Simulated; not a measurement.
Computed results, one entry a study.

### Lattice dynamics of (BaO)2(AgCl)2 [001] superlattice, started as rocksalt type

The structure is tetragonal, space group P4/nmm (No. 129). The conventional cell has a = 3.901 Å, b = 3.901 Å, c = 11.464 Å, α = 90.00°, β = 90.00°, γ = 90.00°. Nearest to Ag lie 1 O at 2.39 Å and 4 Cl at 2.86 Å. Nearest to Ba lie 5 O at 2.73 to 2.76 Å and 1 Cl at 3.04 Å. Nearest to Cl lie 4 Ag at 2.86 Å and 1 Ba at 3.04 Å. Nearest to O lie 1 Ag at 2.39 Å and 5 Ba at 2.73 to 2.76 Å. Farther neighbours and most contacts between anions are not listed.

```
Ag Ba Cl O
1.0
     2.75831    2.75831    0.00000
    -2.75831    2.75831    0.00000
     0.00000    0.00000   11.46447
Ag Ba Cl O
2 2 2 2
Cartesian
  0.0000 0.0000 5.1401
  0.0000 2.7583 9.1905
  0.0000 0.0000 0.0164
  0.0000 2.7583 2.8497
  0.0000 2.7583 5.8860
  0.0000 0.0000 8.4445
  0.0000 2.7583 0.1200
  0.0000 0.0000 2.7461
```

```yaml
method: DFT PBE, scalar-relativistic, plane waves, PAW
program: unnamed code
settings_of_one_run: cutoff 420 eV, 8×8×2 k-mesh, fixed occupations
cost: 1 run, 8 min in all on 4 threads of Arm Neoverse V2, shared host (the runs of this entry)
notes: The structure was built from a prototype and need not be the compound’s stable phase. The program’s warnings: field response mesh resolution. With the field response the log warns that the k mesh is coarse for the force constants too, so the frequencies may not be converged. Spin-orbit coupling is left out, which can matter for the heavy elements here. The starting cell was built on a prototype and not taken from a measurement, so the phase need not exist. With the macroscopic field of the longitudinal modes the top of the zone-centre spectrum lies at 377 cm⁻¹, against 309 cm⁻¹ without it. These are harmonic frequencies at zero temperature: anharmonic shifts, linewidths and thermal expansion are left out.
space_group_within_0p01_a: P4/nmm
volume_per_atom: 21.8 Å³
gap_on_the_k_mesh: 1.76 eV
highest_optical_mode_at_the_zone_centre_no_lo_to_term: 309 cm⁻¹
top_of_the_zone_centre_spectrum_with_the_field: 377 cm⁻¹
lowest_optical_zone_centre_mode: 38.6 cm⁻¹
mean_high_frequency_dielectric_constant: 4.59
mean_static_dielectric_constant: 28.7
largest_born_charge_third_of_the_trace: 2.67 e
imaginary_modes_at_gamma_the_only_wavevector_solved: none
```

The structure is stable against zone-centre distortions, since no mode there is imaginary; runs at other wavevectors are not part of this account. Without the field, the optical modes at Γ span 39 to 309 cm⁻¹.

[Logs are printed without paths, hosts, clocks, repeated set-up lines and the standing remarks that a program may print on its own settings, such as how far it seeks lower states.]

[Hosts, paths, dates, database ids (printed as entryN), source tags and the programs' standing remarks are cut or masked in the printed files.]
